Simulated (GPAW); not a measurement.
# Ballistic transport through a Au chain with an Fe atom bridging one bond, from relaxation to T(E), part 2 of 3

Aim: the conductance of a Au chain with an Fe atom bridging one bond after relaxation, and whether geometry, basis or functional moves it most.

GPAW 26.7.0; GPAW LCAO, PAW setups; relaxation of the junction within the symmetry of its start, lead ends held (the session's first sound run).

So far, conductance (G₀): step 3 (double-zeta polarised basis) 0.799.

### 4. Single-zeta polarised basis

Level of this step: GPAW LCAO, PAW setups; Landauer transmission from Green's functions with principal layers (ASE), zero bias (GPAW).

The second zeta is dropped, the polarisation orbitals stay.

Input file run.py:

```python
import json
import numpy as np
from ase import Atoms
from ase.transport.calculators import TransportCalculator
from gpaw import GPAW, FermiDirac
from gpaw.lcao.tools import get_lcao_hamiltonian
from scipy.linalg import eigh

# The junction with lead layers at both ends, along the third cell vector
device = Atoms(
    ['Au', 'Au', 'Au', 'Au', 'Au', 'Au', 'Fe', 'Au', 'Au', 'Au', 'Au', 'Au', 'Au'],
    positions=[
        [4.50000, 4.50000, 1.30000],
        [4.50000, 4.50000, 3.90000],
        [4.50000, 4.50000, 6.50000],
        [4.50000, 4.50000, 9.10000],
        [4.50000, 4.50000, 11.70000],
        [4.46213, 4.50000, 14.29832],
        [6.48167, 4.50000, 15.70000],
        [4.46213, 4.50000, 17.10168],
        [4.50000, 4.50000, 19.70000],
        [4.50000, 4.50000, 22.30000],
        [4.50000, 4.50000, 24.90000],
        [4.50000, 4.50000, 27.50000],
        [4.50000, 4.50000, 30.10000]],
    cell=[[9.0, 0.0, 0.0], [0.0, 9.0, 0.0], [0.0, 0.0, 31.4]],
    pbc=True,
    magmoms=[0.0, 0.0, 0.0, 0.0, 0.0, 0.0, 3.0, 0.0, 0.0, 0.0, 0.0, 0.0, 0.0])

# One principal layer of the lead: the first 3 atoms of the device
lead = Atoms(
    ['Au', 'Au', 'Au'],
    positions=[
        [4.50000, 4.50000, 1.30000],
        [4.50000, 4.50000, 3.90000],
        [4.50000, 4.50000, 6.50000]],
    cell=[[9.0, 0.0, 0.0], [0.0, 9.0, 0.0], [0.0, 0.0, 7.8]],
    pbc=True,
    magmoms=[0.0, 0.0, 0.0])

settings = dict(mode='lcao', basis='szp(dzp)', xc='PBE', h=0.18,
                occupations=FermiDirac(0.1), maxiter=250,
                mixer=dict(beta=0.05, nmaxold=8, weight=100.0),
                convergence=dict(density=0.0001))
energies = np.arange(-2, 2 + 1e-9, 0.025)
eta = 0.0001
n1, n2 = 1, 1
# k and -k transmit alike, so half of the mesh across the current serves
mesh = [(i, j) for i in range(n1) for j in range(n2) if (i, j) <= (-i % n1, -j % n2)]
weights = np.array([1 if (i, j) == (-i % n1, -j % n2) else 2 for i, j in mesh]) / (n1 * n2)


def ground_state(atoms, size, txt):
    atoms.calc = GPAW(kpts={'size': size, 'gamma': True}, symmetry={'tolerance': 1e-3}, txt=txt, **settings)
    atoms.get_potential_energy()
    return atoms.calc.get_fermi_level()


def blocks(atoms, fermi, points, nz, cells):
    """H - E_F S and S between cell 0 and the cells above it, at each point across the current."""
    kz = np.arange(nz) / nz
    calc = atoms.calc.fixed_density(kpts=[(*k, z) for k in points for z in kz], symmetry='off', txt=None)
    H, S = get_lcao_hamiltonian(calc)
    H = (H - fermi * S).reshape(len(H), len(points), nz, *S.shape[1:])
    S = S.reshape(H.shape[1:])
    phases = [np.exp(-2j * np.pi * kz * R) / nz for R in cells]
    return [(np.einsum('skzij,z->ksij', H, p), np.einsum('kzij,z->kij', S, p)) for p in phases]


def pair(a, b):
    return np.block([[a, b], [b.T.conj(), a]])


def count_channels(h, s, cells, nk=240):
    """Half the number of times that the lead's bands cross each energy, unfolded to its shortest repeat."""
    b = len(h) // cells
    bands = []
    for k in (np.arange(nk + 1) + 0.5) / nk:
        hk, sk = h[:b, :b].copy(), s[:b, :b].copy()
        for R in range(1, cells):
            phase, block = np.exp(2j * np.pi * k * R), slice(R * b, (R + 1) * b)
            hk += h[:b, block] * phase + (h[:b, block] * phase).T.conj()
            sk += s[:b, block] * phase + (s[:b, block] * phase).T.conj()
        w, u = eigh(sk)
        x = u[:, w > 1e-5] / w[w > 1e-5]**0.5  # drop near-dependent combinations
        bands.append(np.r_[eigh(x.T.conj() @ hk @ x, eigvals_only=True), [1e9] * (w <= 1e-5).sum()])
    below = np.array(bands)[:, :, None] < energies
    return (below[1:] != below[:-1]).sum((0, 1)) / 2


fermi_lead = ground_state(lead, (1, 1, 15), 'lead.txt')
fermi_device = ground_state(device, (1, 1, 3), 'device.txt')
T, channels, eigen, tail, misfit, shifts = [], [], [], 0.0, 0.0, []
for first in range(0, len(mesh), 328):
    points = [(i / n1, j / n2) for i, j in mesh[first:first + 328]]
    (H0k, S0k), (H1k, S1k), (H2k, _) = blocks(lead, fermi_lead, points, 5, range(3))
    [(Hk, Sk)] = blocks(device, fermi_device, points, 2, [0])
    tail = max(tail, abs(H2k).max())
    for H0, S0, H1, S1, H, S in zip(H0k, S0k, H1k, S1k, Hk, Sk):
        n = len(S0)
        # Shift the lead onto the potential of the device's first layer
        shift = ((H[:, 0, 0] - H0[:, 0, 0]) / S0[0, 0]).real.mean()
        shifts.append(shift)
        misfit = max(misfit, abs(H[:, :n, :n] - H0 - shift * S0).max())
        Tk, Ck, Ek = [], [], []
        for s in range(len(H)):
            t = s % len(H0)  # a lead without moments serves both spins
            h1, s1 = pair(H0[t] + shift * S0, H1[t] + shift * S1), pair(S0, S1)
            leads = dict(h1=h1, s1=s1, energies=energies, eta=eta, eta1=eta, eta2=eta)
            calc = TransportCalculator(h=H[s], s=S, eigenchannels=3, **leads)
            Tk.append(calc.get_transmission())
            Ek.append(np.sort(calc.eigenchannels_ne, axis=0)[::-1])
            Ck.append(count_channels(h1, s1, 6))
        T.append(Tk)
        channels.append(Ck)
        eigen.append(Ek)
T, channels = np.array(T), np.array(channels)
mean, open_channels = np.einsum('kse,k->se', T, weights), np.einsum('kse,k->se', channels, weights)

print(f'basis functions: device {len(S)}, principal layer {n}')
print(f'Fermi level: lead {fermi_lead:.4f} eV, device {fermi_device:.4f} eV; lead shifted by {np.mean(shifts):.4f} eV')
print(f'largest coupling past the next layer {tail:.2e} eV, largest misfit of the first layer {misfit:.3f} eV')
print('  E-E_F (eV)   ' + 'T up        T down      channels up  channels down')
for e, t, c in zip(energies, mean.T, open_channels.T):
    print(f'{e:10.3f}  ', *[f'{x:11.4e}' for x in t], *[f'{x:9.4f}' for x in c])

kT = 8.617333e-5 * 300
fine = np.linspace(energies[0], energies[-1], 4001)
both = np.exp(np.interp(fine, energies, np.log(np.maximum(mean.sum(0) * 2 / len(mean), 1e-30))))
fermi = lambda mu: 1 / (1 + np.exp(np.clip((fine - mu) / kT, -200, 200)))
slope = fermi(0) * (1 - fermi(0)) / kT
G = np.trapezoid(both * slope, fine) / 2
seebeck = -np.trapezoid(both * slope * fine, fine) / (2 * G * 300) * 1e6
print(f'conductance at 300 K: {G:.5g} G0 a cell; thermopower {seebeck:.4g} uV/K')
bias = [0.1, 0.2, 0.5, 1.0, 1.5, 2.0]
current = [38.74 * np.trapezoid(both * (fermi(V / 2) - fermi(-V / 2)), fine) for V in bias]
for V, I in zip(bias, current):
    print(f'current from the zero-bias T(E) at {V} V: {I:.5g} uA')
zero = abs(energies).argmin()
json.dump(dict(energies=energies.tolist(), T=mean.tolist(), channels=open_channels.tolist(), G=G, seebeck=seebeck,
               bias=bias, current=current, tail=tail, misfit=misfit, shift=np.mean(shifts), n_device=len(S), n_lead=n,
               fermi=[fermi_lead, fermi_device], energy=device.get_potential_energy(),
               moments=device.get_magnetic_moments().tolist(), mesh=mesh, weights=weights.tolist(),
               T_k=T[:, :, zero].tolist(), eigen=np.array(eigen[0]).tolist()), open('result.json', 'w'))
```

On the command line:

```
$ OMP_NUM_THREADS=1 OPENBLAS_NUM_THREADS=1 python run.py
```

Log:

```text
basis functions: device 117, principal layer 27
Fermi level: lead -4.4848 eV, device -3.9236 eV; lead shifted by -0.0157 eV
largest coupling past the next layer 2.47e-07 eV, largest misfit of the first layer 0.037 eV
  E-E_F (eV)   T up        T down      [channel counts left out]
    -2.000    4.6376e-01  8.2259e-01
    -1.975    4.9947e-01  9.3519e-01
    -1.950    5.4835e-01  1.0255e+00
    -1.925    6.0729e-01  1.0956e+00
    -1.900    6.7241e-01  1.1492e+00
    -1.875    7.3987e-01  1.1900e+00
    -1.850    8.0634e-01  1.2208e+00
    -1.825    8.6935e-01  1.2440e+00
    -1.800    9.2730e-01  1.2612e+00
    -1.775    9.7937e-01  1.2737e+00
    -1.750    1.0253e+00  1.2825e+00
    -1.725    1.0653e+00  1.2881e+00
    -1.700    1.0997e+00  1.2913e+00
    -1.675    1.1290e+00  1.2923e+00
    -1.650    1.1538e+00  1.2915e+00
    -1.625    1.1747e+00  1.2892e+00
[...]
1.825    8.5386e-01  7.1509e-01
     1.850    8.5439e-01  7.2489e-01
     1.875    8.5489e-01  7.3389e-01
     1.900    8.5536e-01  7.4218e-01
     1.925    8.5579e-01  7.4981e-01
     1.950    8.5619e-01  7.5686e-01
     1.975    8.5656e-01  7.6338e-01
     2.000    8.5689e-01  7.6942e-01
conductance at 300 K: 0.61161 G0 a cell; thermopower 22.78 uV/K
current from the zero-bias T(E) at 0.1 V: 4.794 uA
current from the zero-bias T(E) at 0.2 V: 9.892 uA
current from the zero-bias T(E) at 0.5 V: 26.172 uA
current from the zero-bias T(E) at 1.0 V: 53.7 uA
current from the zero-bias T(E) at 1.5 V: 85.208 uA
current from the zero-bias T(E) at 2.0 V: 120.39 uA
```

Wall time 2 min (1 thread of Arm Neoverse V1, shared host); peak memory 1.9 GiB.

This step gave:

```yaml
conductance: 0.6116 G₀
largest_coupling_past_the_next_principal_layer: 2.47e-7 eV
largest_misfit_of_the_first_principal_layer: 0.03699 eV
shift_that_aligns_the_lead: -0.01566 eV
basis_functions_of_the_junction: 117
basis_functions_of_a_principal_layer: 27
transmission_at_the_fermi_level_spin_up: 0.2089
transmission_at_the_fermi_level_spin_down: 0.9765
```

Each spin. The transmission, zone mean by energy, zero at the Fermi level:

| energy (eV) | T, spin up | T, spin down |
| --- | --- | --- |
| -2.000 | 0.464 | 0.823 |
| -1.900 | 0.672 | 1.15 |
| -1.800 | 0.927 | 1.26 |
| -1.700 | 1.10 | 1.29 |
| -1.675 | 1.13 | 1.29 |
| -1.600 | 1.19 | 1.29 |
| -1.500 | 1.24 | 1.26 |
| -1.400 | 1.25 | 1.23 |
| -1.300 | 1.25 | 1.19 |
| -1.200 | 1.26 | 1.13 |
| -1.100 | 1.25 | 1.11 |
| -1.000 | 1.23 | 1.06 |
| -0.925 | 1.31 | 1.10 |
| -0.900 | 1.21 | 1.02 |
| -0.800 | 1.20 | 1.03 |
| -0.700 | 1.19 | 1.07 |
| -0.600 | 1.16 | 1.09 |
| -0.500 | 1.12 | 1.09 |
| -0.400 | 1.07 | 1.08 |
| -0.300 | 1.01 | 1.07 |
| -0.200 | 0.916 | 1.05 |
| -0.100 | 0.869 | 0.989 |
| 0.000 | 0.209 | 0.976 |
| 0.100 | 0.00171 | 0.987 |
| 0.200 | 0.175 | 0.927 |
| 0.300 | 0.387 | 0.235 |
| 0.400 | 0.533 | 0.299 |
| 0.500 | 0.626 | 0.0198 |
| 0.600 | 0.688 | 0.224 |
| 0.700 | 0.730 | 0.550 |
| 0.800 | 0.761 | 0.649 |
| 0.825 | 0.767 | 0.652 |
| 0.900 | 0.783 | 0.619 |
| 1.000 | 0.800 | 0.479 |
| 1.100 | 0.813 | 0.229 |
| 1.200 | 0.823 | 0.0143 |
| 1.300 | 0.831 | 0.0675 |
| 1.400 | 0.838 | 0.271 |
| 1.500 | 0.843 | 0.449 |
| 1.600 | 0.847 | 0.570 |
| 1.700 | 0.851 | 0.650 |
| 1.800 | 0.853 | 0.704 |
| 1.900 | 0.855 | 0.742 |
| 2.000 | 0.857 | 0.769 |

Not self-consistent under bias; the bias window is split evenly. Table of current through one cell, from the zero-bias transmission by bias:

| bias (V) | current through one cell, from the zero-bias transmission (μA) |
| --- | --- |
| 0.100 | 4.79 |
| 0.200 | 9.89 |
| 0.500 | 26.2 |
| 1.000 | 53.7 |
| 1.500 | 85.2 |
| 2.000 | 120 |

Table of transmission of the three most open eigenchannels by energy, zero at the Fermi level:

| energy (eV) | channel 1 up | channel 2 up | channel 3 up | channel 1 down | channel 2 down | channel 3 down |
| --- | --- | --- | --- | --- | --- | --- |
| -2.000 | 0.249 | 0.148 | 0.0666 | 0.475 | 0.196 | 0.151 |
| -1.800 | 0.571 | 0.209 | 0.147 | 0.920 | 0.198 | 0.142 |
| -1.600 | 0.872 | 0.188 | 0.132 | 0.987 | 0.179 | 0.120 |
| -1.400 | 0.980 | 0.165 | 0.107 | 0.999 | 0.141 | 0.0903 |
| -1.200 | 0.984 | 0.192 | 0.0813 | 0.963 | 0.103 | 0.0639 |
| -1.000 | 0.991 | 0.163 | 0.0625 | 0.919 | 0.0787 | 0.0576 |
| -0.800 | 0.997 | 0.146 | 0.0512 | 0.909 | 0.0659 | 0.0521 |
| -0.600 | 0.964 | 0.146 | 0.0443 | 0.983 | 0.0596 | 0.0466 |
| -0.400 | 0.880 | 0.152 | 0.0354 | 0.997 | 0.0490 | 0.0361 |
| -0.200 | 0.750 | 0.140 | 0.0264 | 0.987 | 0.0375 | 0.0282 |
| 0.000 | 0.209 | 2.6e-10 | 4.3e-12 | 0.976 | 6.2e-12 | 5.7e-12 |
| 0.200 | 0.175 | 0 | 0 | 0.927 | 0 | 0 |
| 0.400 | 0.533 | 0 | 0 | 0.299 | 0 | 0 |
| 0.600 | 0.688 | 0 | 0 | 0.224 | 0 | 0 |
| 0.800 | 0.761 | 0 | 0 | 0.649 | 0 | 0 |
| 1.000 | 0.800 | 0 | 0 | 0.479 | 0 | 0 |
| 1.200 | 0.823 | 0 | 0 | 0.0143 | 0 | 0 |
| 1.400 | 0.838 | 0 | 0 | 0.271 | 0 | 0 |
| 1.600 | 0.847 | 0 | 0 | 0.570 | 0 | 0 |
| 1.800 | 0.853 | 0 | 0 | 0.704 | 0 | 0 |
| 2.000 | 0.857 | 0 | 0 | 0.769 | 0 | 0 |

Site moment by atom:

| atom | site moment (μB) |
| --- | --- |
| Au1 | 0.00 |
| Au2 | 0.00 |
| Au3 | -0.01 |
| Au4 | 0.00 |
| Au5 | 0.01 |
| Au6 | 0.14 |
| Fe7 | 3.51 |
| Au8 | 0.14 |
| Au9 | 0.01 |
| Au10 | 0.00 |
| Au11 | -0.01 |
| Au12 | 0.00 |
| Au13 | 0.00 |

The conductance, 0.612 G₀, lies 23 % below that of the dzp run.

### 5. Minimal basis

One function for each valence shell of the setup, as for a first survey of a large system.

run.py, as its differences from that of step 4:

```diff
@@ -40,3 +40,3 @@
 
-settings = dict(mode='lcao', basis='szp(dzp)', xc='PBE', h=0.18,
+settings = dict(mode='lcao', basis='sz(dzp)', xc='PBE', h=0.18,
                 occupations=FermiDirac(0.1), maxiter=250,
```

Log:

```text
basis functions: device 78, principal layer 18
Fermi level: lead -4.4266 eV, device -3.8524 eV; lead shifted by -0.0141 eV
largest coupling past the next layer 2.47e-07 eV, largest misfit of the first layer 0.037 eV
  E-E_F (eV)   T up        T down      [channel counts left out]
    -2.000    5.2547e-01  1.1166e+00
    -1.975    5.5182e-01  1.1506e+00
    -1.950    5.8895e-01  1.1761e+00
[...]
1.975    7.2850e-01  6.7954e-01
     2.000    7.2865e-01  6.8356e-01
conductance at 300 K: 0.70814 G0 a cell; thermopower 17.79 uV/K
current from the zero-bias T(E) at 0.1 V: 5.4915 uA
current from the zero-bias T(E) at 0.2 V: 10.983 uA
current from the zero-bias T(E) at 0.5 V: 25.327 uA
current from the zero-bias T(E) at 1.0 V: 52.468 uA
current from the zero-bias T(E) at 1.5 V: 79.633 uA
current from the zero-bias T(E) at 2.0 V: 109.04 uA
```

The job ended after 91 s (1 thread; peak memory 1.8 GiB).

Numbers from this step:

```yaml
conductance: 0.7081 G₀
largest_misfit_of_the_first_principal_layer: 0.03702 eV
shift_that_aligns_the_lead: -0.01408 eV
basis_functions_of_the_junction: 78
basis_functions_of_a_principal_layer: 18
transmission_at_the_fermi_level_spin_up: 0.4560
transmission_at_the_fermi_level_spin_down: 0.9580
```

Each spin. The transmission, zone mean by energy, zero at the Fermi level:

| energy (eV) | T, spin up | T, spin down |
| --- | --- | --- |
| -2.000 | 0.525 | 1.12 |
| -1.800 | 0.900 | 1.24 |
| -1.750 | 0.987 | 1.24 |
| -1.600 | 1.14 | 1.22 |
| -1.400 | 1.21 | 1.17 |
| -1.225 | 1.23 | 1.09 |
| -1.200 | 1.23 | 1.09 |
| -1.000 | 1.19 | 1.01 |
| -0.800 | 1.16 | 1.00 |
| -0.600 | 1.12 | 1.06 |
| -0.400 | 1.05 | 1.07 |
| -0.200 | 0.928 | 0.949 |
| 0.000 | 0.456 | 0.958 |
| 0.125 | 0.0673 | 0.997 |
| 0.200 | 5.5e-4 | 0.245 |
| 0.400 | 0.262 | 0.570 |
| 0.600 | 0.484 | 0.00625 |
| 0.800 | 0.596 | 0.318 |
| 1.000 | 0.656 | 0.120 |
| 1.200 | 0.689 | 0.0745 |
| 1.400 | 0.709 | 0.386 |
| 1.600 | 0.720 | 0.559 |
| 1.800 | 0.726 | 0.641 |
| 2.000 | 0.729 | 0.684 |

The conductance, 0.708 G₀, lies 11 % below that of the dzp run.

### 6. revPBE in the dzp basis: xc = "revPBE"

Back in the dzp basis, the functional changes from PBE to revPBE, to set the spread between functionals beside that between bases.

run.py, as its differences from that of step 5:

```diff
@@ -40,3 +40,3 @@
 
-settings = dict(mode='lcao', basis='sz(dzp)', xc='PBE', h=0.18,
+settings = dict(mode='lcao', basis='dzp', xc='revPBE', h=0.18,
                 occupations=FermiDirac(0.1), maxiter=250,
```

Log:

```text
basis functions: device 195, principal layer 45
Fermi level: lead -4.5345 eV, device -4.0259 eV; lead shifted by -0.0101 eV
largest coupling past the next layer 2.61e-07 eV, largest misfit of the first layer 0.021 eV
  E-E_F (eV)   T up        T down      [channel counts left out]
    -2.000    6.1927e-01  7.3716e-01
    -1.975    6.0796e-01  8.1835e-01
    -1.950    6.0237e-01  8.9761e-01
[...]
1.975    9.3293e-01  8.9863e-01
     2.000    9.3326e-01  9.0165e-01
conductance at 300 K: 0.80479 G0 a cell; thermopower 17.79 uV/K
current from the zero-bias T(E) at 0.1 V: 6.1612 uA
current from the zero-bias T(E) at 0.2 V: 11.868 uA
current from the zero-bias T(E) at 0.5 V: 25.631 uA
current from the zero-bias T(E) at 1.0 V: 52.438 uA
current from the zero-bias T(E) at 1.5 V: 83.287 uA
current from the zero-bias T(E) at 2.0 V: 119.91 uA
```

Run time: 2.4 min. Hardware: 1 thread; peak memory 1.9 GiB.

This step gave:

* conductance: 0.8048 G₀
* largest coupling past the next principal layer: 2.61e-7 eV
* largest misfit of the first principal layer: 0.02113 eV
* shift that aligns the lead: -0.01014 eV
* basis functions of the junction: 195
* basis functions of a principal layer: 45
* transmission at the Fermi level, spin up: 0.6851
* transmission at the Fermi level, spin down: 0.9734

The conductance, 0.805 G₀, lies 0.8 % above that of the dzp run.

### 7. Without the relaxation: geometry = "as built"

The dzp basis with PBE on the structure as first built shows what the relaxation was worth.

run.py, as its differences from that of step 6:

```diff
@@ -17,5 +17,5 @@
         [4.50000, 4.50000, 11.70000],
-        [4.46213, 4.50000, 14.29832],
-        [6.48167, 4.50000, 15.70000],
-        [4.46213, 4.50000, 17.10168],
+        [4.50000, 4.50000, 14.30000],
+        [6.40747, 4.50000, 15.70000],
+        [4.50000, 4.50000, 17.10000],
         [4.50000, 4.50000, 19.70000],
@@ -40,3 +40,3 @@
 
-settings = dict(mode='lcao', basis='dzp', xc='revPBE', h=0.18,
+settings = dict(mode='lcao', basis='dzp', xc='PBE', h=0.18,
                 occupations=FermiDirac(0.1), maxiter=250,
```

Log:

```text
basis functions: device 195, principal layer 45
Fermi level: lead -4.6465 eV, device -4.1225 eV; lead shifted by -0.0103 eV
largest coupling past the next layer 2.46e-07 eV, largest misfit of the first layer 0.025 eV
  E-E_F (eV)   T up        T down      [channel counts left out]
    -2.000    1.0409e+00  1.0253e+00
    -1.975    1.0183e+00  1.0656e+00
    -1.950    1.0120e+00  1.0988e+00
[...]
1.975    9.2021e-01  8.8021e-01
     2.000    9.2065e-01  8.8370e-01
conductance at 300 K: 0.86097 G0 a cell; thermopower 12.1 uV/K
current from the zero-bias T(E) at 0.1 V: 6.6133 uA
current from the zero-bias T(E) at 0.2 V: 12.863 uA
current from the zero-bias T(E) at 0.5 V: 27.118 uA
current from the zero-bias T(E) at 1.0 V: 51.365 uA
current from the zero-bias T(E) at 1.5 V: 80.342 uA
current from the zero-bias T(E) at 2.0 V: 114.86 uA
```

The job ended after 2.3 min (1 thread; peak memory 1.9 GiB).

This step gave:

- conductance: 0.8610 G₀
- largest coupling past the next principal layer: 2.46e-7 eV
- largest misfit of the first principal layer: 0.02450 eV
- shift that aligns the lead: -0.01030 eV
- transmission at the Fermi level, spin up: 0.8044
- transmission at the Fermi level, spin down: 0.9551

The conductance, 0.861 G₀, lies 7.8 % above that of the dzp run.

### 8. Cost and result by level

Times are for 1 thread of Arm Neoverse V1, shared host. The runs compared:

| no. | run | conductance (G₀) | time | memory (GiB) |
| --- | --- | --- | --- | --- |
| 1 | dzp | 0.7988 | 2.2 min | 1.9 |
| 2 | szp | 0.6116 | 2 min | 1.9 |
| 3 | sz | 0.7081 | 91 s | 1.8 |
| 4 | dzp revPBE | 0.8048 | 2.4 min | 1.9 |
| 5 | asbuilt | 0.8610 | 2.3 min | 1.9 |

### 9. The levels side by side

The curves are compared point by point over the common energies.

This step: comparison of transmission and cost over codes, levels and geometry (GPAW 26.7.0).

Ladder, by row:

| step | code | T at the Fermi level (sum over the listed spins) | conductance (G0) | r.m.s. T(E) from the first | wall time (s) | peak memory (GiB) | threads |
| --- | --- | --- | --- | --- | --- | --- | --- |
| dzp | GPAW | 1.664 | 0.7988 | 0 | 131.2 | 1.88 | 1 |
| szp | GPAW | 1.185 | 0.6116 | 0.2252 | 117.3 | 1.87 | 1 |
| sz | GPAW | 1.414 | 0.7081 | 0.3051 | 90.62 | 1.82 | 1 |
| dzp-revPBE | GPAW | 1.658 | 0.8048 | 0.08942 | 141.4 | 1.88 | 1 |
| asbuilt | GPAW | 1.759 | 0.861 | 0.2045 | 139.1 | 1.88 | 1 |

The transmission, zone mean, sum over the listed spins by energy, zero at the Fermi level:

| energy (eV) | dzp | szp | sz | dzp-revPBE | asbuilt |
| --- | --- | --- | --- | --- | --- |
| -2.0000 | 1.40 | 1.29 | 1.64 | 1.36 | 2.07 |
| -1.7500 | 2.07 | 2.31 | 2.23 | 2.01 | 2.31 |
| -1.5000 | 2.39 | 2.50 | 2.38 | 2.32 | 2.38 |
| -1.2500 | 2.48 | 2.38 | 2.26 | 2.44 | 2.41 |
| -1.0000 | 2.33 | 2.29 | 2.20 | 2.31 | 2.23 |
| -0.9250 | 2.65 | 2.41 | 2.16 | 2.25 | 1.99 |
| -0.7500 | 2.22 | 2.24 | 2.17 | 2.21 | 2.17 |
| -0.5000 | 2.14 | 2.22 | 2.16 | 2.13 | 2.10 |
| -0.2500 | 1.95 | 1.96 | 1.36 | 1.94 | 1.95 |
| -0.1500 | 1.96 | 1.91 | 1.90 | 1.94 | 1.97 |
| 0.0000 | 1.66 | 1.19 | 1.41 | 1.66 | 1.76 |
| 0.2500 | 0.514 | 0.338 | 0.626 | 0.397 | 0.308 |
| 0.4250 | 0.920 | 0.797 | 0.822 | 0.867 | 0.571 |
| 0.5000 | 0.786 | 0.646 | 0.701 | 0.756 | 0.556 |
| 0.7500 | 1.42 | 1.37 | 0.838 | 1.46 | 1.32 |
| 0.8500 | 1.51 | 1.42 | 0.937 | 1.58 | 1.45 |
| 0.8750 | 1.50 | 1.41 | 0.930 | 1.58 | 1.45 |
| 1.0000 | 1.33 | 1.28 | 0.776 | 1.51 | 1.34 |
| 1.2500 | 1.12 | 0.834 | 0.851 | 0.931 | 0.950 |
| 1.5000 | 1.67 | 1.29 | 1.20 | 1.61 | 1.56 |
| 1.7500 | 1.79 | 1.53 | 1.35 | 1.78 | 1.74 |
| 2.0000 | 1.84 | 1.63 | 1.41 | 1.83 | 1.80 |

(Continued in part 3 of 3.)

[Logs are printed without paths, hosts, clocks, repeated set-up lines and the standing remarks that a program may print on its own settings, such as how far it seeks lower states.]

[Hosts, paths, dates, database ids (printed as entryN), source tags and the programs' standing remarks are cut or masked in the printed files.]
